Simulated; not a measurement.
# CdBr2 (model cell, started as fluorite): following an unstable mode, part 3 of 3

Aim: this structure of CdBr2 (model cell, started as fluorite) is to be tested for unstable modes, and one is followed downhill.

DFT PBEsol, scalar-relativistic, plane waves, norm-conserving pseudopotentials.

So far. Step 4 (The mode frozen in, largest atomic shift 0.6 Å): The run ends at a pressure of 1.43 GPa, with forces up to 0.096 eV/Å. Step 5 (Energy along the mode, all amplitudes (two of the runs …): The lowest of the steps tried is the last one, at 0.6 Å, 121 meV/atom below the parent; the bottom of the well need not coincide with a step.

The structure was built from a prototype and need not be the compound's stable phase.

## 6. Relaxing from the distorted cell (continued)

Electrostatic potential energy in the ac plane at fractional y = 0.500, with atoms of Cd and Br within 0.2 Å of it. With pseudopotentials it is smooth inside the atoms' cores, unlike the true potential.

Ten even steps from '_' (-103 eV) to '@' (10 eV), each cell a mean:
```
@@@@@@@@@@@@@@@@@@@@@@@@@@@@
**##%%@@@@@@@@@@@@@@@@@@%%##
__::**%%@@@@@@@@@@@@@@%%==..
__..**%%@@@@@@@@@@@@@@%%==..
**##%%@@@@@@@@@@@@@@@@@@%%##
@@@@@@@@@@@@@@@@@@@@@@@@@@@@
@@@@@@@@@@@@@@@@@@@@@@@@@@@@
@@@@@@@@@@@@@@@@@@@@@@@@@@@@
@@@@@@@@@@@@@@@@@@@@@@@@@@@@
@@@@@@@@@@@@@@@@@@@@@@@@@@@@
@@@@@@@@%%##++==**%%@@@@@@@@
@@@@@@@@##::______==%%@@@@@@
@@@@@@@@%%==____::++%%@@@@@@
**##%%@@@@%%####%%%%@@@@%%##
__::**%%@@@@@@@@@@@@@@%%==..
__..**%%@@@@@@@@@@@@@@%%==..
**##%%@@@@@@@@@@@@@@@@@@%%##
@@@@@@@@@@@@@@@@@@@@@@@@@@@@
@@@@@@@@@@@@@@@@@@@@@@@@@@@@
@@@@@@@@@@@@@@@@@@@@@@@@@@@@
@@@@@@@@@@@@@@@@@@@@@@@@@@@@
@@@@@@@@@@@@@@@@@@@@@@@@@@@@
@@@@@@@@@@@@@@@@@@@@@@@@@@@@
@@@@@@@@@@@@@@@@@@@@@@@@@@@@
```
Columns run along a (4.1 Å; values clipped at the 3rd and 97th percentile), rows up along c (11.8 Å). Atoms in or near the plane, at fractional coordinates: Cd at (0.50, 0.50), Br at (0.00, 0.87), Br at (0.00, 0.37).

ELF in the ac plane at fractional y = 0.500, with atoms of Cd and Br within 0.2 Å of it. It is the smooth field of the valence electrons, not physical close to the nuclei.

Ten even steps from '0' (0.00) to '9' (0.90), each cell a mean:
```
77642100013567
88986300147898
14998500269983
15998600279983
99997400158999
88762000014688
33100000000123
00000000000000
00000000000000
00001112111000
00112466542100
22114753763112
76423676752256
88862234323688
14985211137973
14897300148973
99985200036899
88741000002578
33100000000023
00000000000000
00000000000000
00000000000000
00000000000000
22100000000112
```
Columns run along a (4.1 Å), rows up along c (11.8 Å). Atoms in or near the plane, at fractional coordinates: Cd at (0.50, 0.50), Br at (0.00, 0.87), Br at (0.00, 0.37).

The distorted start has space group P4_2/nmc; the relaxation ends in P4_2/nmc.

## 7. The new phase in its own primitive cell

The relaxed structure is symmetrised, reduced to its primitive cell and relaxed tightly, as its phonons need.

Contents of input.yaml:

```yaml
crystal:
  lattice:
    - [4.1208609201, 0.0, 0.0]
    - [0.0, 4.1208609201, 0.0]
    - [0.0, 0.0, 11.7983105669]
  atoms:
    - { symbol: Cd, position: [0.0, 0.0, 0.0] }
    - { symbol: Cd, position: [0.5, 0.5, 0.5] }
    - { symbol: Br, position: [0.0, 0.5, 0.8650446406] }
    - { symbol: Br, position: [0.5, 0.0, 0.1349553594] }
    - { symbol: Br, position: [0.0, 0.5, 0.3650446406] }
    - { symbol: Br, position: [0.5, 0.0, 0.6349553594] }
kpoints:
  mp_grid: { grid: [6, 6, 2] }
hamiltonian:
  xc: pbesol
  pseudopotentials: { kind: nc }
scf:
  occupations: { method: fixed }
output:
  forces: true
  stress: true
  eigenvalues: true
relax:
  adjacent_minimum: "off"
  f_tol: 0.001
  max_steps: 60
  cell: { stress_tol: 0.01 }
```

On the command line:

```sh
> dft run input.yaml --threads 4 --pin off --max-ram 7168MiB --backend cpu --events-out ev --progress --plain --runs-dir out
```

Numbers of over 12 decimals in the logs are rounded to 6 here.

The log of the run:

```text
[...]
Crystal: 6 atoms, lattice volume = 200.353 Å³
Basis set: ecut = 1387.780699 eV, 23535 PW (Γ), exchange–correlation on 108×108×288 points (8 copies of the dense FFT grid, shifted against one another)
Bands: 41, of which v1, the nominal top of the filled ones, is band 34 counted from 1 (33 counted from 0)
Symmetry: 16 space group operations
[...]
k-points: 20 of 72
[...]
cell:  # Å, volume = 200.7808 Å³
    - [4.119080, 0.0, 0.0]
    - [0, 4.119080, 0.0]
    - [0.0, 0.0, 11.833730]
  atoms:
    - { symbol: Cd, position: [0, 0, 0] }
    - { symbol: Cd, position: [0.5, 0.5, 0.5] }
    - { symbol: Br, position: [0, 0.5, 0.865338] }
    - { symbol: Br, position: [0.5, 0, 0.134662] }
    - { symbol: Br, position: [0, 0.5, 0.365338] }
    - { symbol: Br, position: [0.5, 0, 0.634662] }
[key lines of the parts left out:]
SCF converged after 8 iterations
Free energy (F): -11250.680329 eV
Fermi energy:    2.709461 eV
P = ⅓ Tr σ = -0.0011 GPa (-0.011 kbar)
```

Run time: 75 s. Hardware: 4 threads of Arm Neoverse V2, shared host; peak memory 1.7 GiB.

The steps of the relaxation:

| step | energy less that of the first step (eV) | largest force component (eV/Å) | pressure (GPa) | volume (Å³) |
| --- | --- | --- | --- | --- |
| 1 | 0.0000 | 0.0002 | 0.01 | 200.35 |
| 2 | 0.0000 | 0.0001 | 0.00 | 200.48 |
| 3 | 0.0000 | 0.0001 | 0.00 | 200.77 |
| 4 | 0.0000 | 0.0001 | 0.00 | 200.78 |
| 5* | 0.0000 | 0.0001 | 0.00 | 200.78 |

Relaxation steps marked * repeat the geometry before them on a plane-wave basis chosen anew for their cell, so energy and pressure can jump there.

Forces are held to the 16 operations that the run works with; a distortion that breaks them can't arise in this run.

| conventional cell, symmetrised | before | after | change |
| --- | --- | --- | --- |
| a (Å) | 4.121 | 4.119 | -0.0 % |
| b (Å) | 4.121 | 4.119 | -0.0 % |
| c (Å) | 11.798 | 11.834 | +0.3 % |
| volume (Å³/atom) | 33.39 | 33.46 | +0.2 % |

The relaxed structure:

```
Cd Br
1.0
     4.11908    0.00000    0.00000
     0.00000    4.11908    0.00000
     0.00000    0.00000   11.83373
Cd Br
2 4
Direct
  0.00000 0.00000 0.00000
  0.50000 0.50000 0.50000
  0.00000 0.50000 0.86534
  0.50000 0.00000 0.13466
  0.00000 0.50000 0.36534
  0.50000 0.00000 0.63466
```

Numbers from this step:

```
pressure           : -0.001130 GPa
gap on the k-mesh  : 2.419 eV
volume per atom    : 33.46 Å³
direct gap on mesh : 2.419 eV
```

The largest force component left is 0.12 meV/Å and the pressure is -0.001 GPa, within the tolerances set. The cell now holds 33.46 Å³/atom.

## 8. Outcome

```json
{
 "unstable mode of the parent": "q = (0, -0.5, -0.5), 110i cm⁻¹",
 "depth at the lowest point sampled": "121 meV/atom",
 "largest atomic shift at that point": "0.6 Å",
 "space group reached (within 0.01 Å)": "P4_2/nmc",
 "energy gained over the parent (first relaxation, on the mesh of the frozen mode)": "231 meV/atom",
 "volume per atom, phase reached": "33.5 Å³",
 "gap on the k-mesh, phase reached": "2.42 eV"
}
```

Along this mode the structure falls into P4_2/nmc, 231 meV/atom below the parent. At the parent's cell the well is 121.3 meV/atom deep on the steps tried, with its lowest point at a shift of 0.6 Å. That is the last step tried, so the steps alone don't bracket the bottom of the well. Relaxing atoms and cell changes the gain by +109.91 meV/atom against the lowest step (energies at zero smearing). The modes of the phase reached were not computed on this path. Each path keeps the symmetry of its pattern, so a lower phase may lie along a pattern not tried. The program warns that the interpolation holds no quadrupole term, so branches close to Γ can be off in this crystal. The starting cell was built on a prototype and not taken from a measurement, so the phase need not exist.

[Logs are printed without paths, hosts, clocks, repeated set-up lines and the standing remarks that a program may print on its own settings, such as how far it seeks lower states.]

[Hosts, paths, dates, database ids (printed as entryN), source tags and the programs' standing remarks are cut or masked in the printed files.]
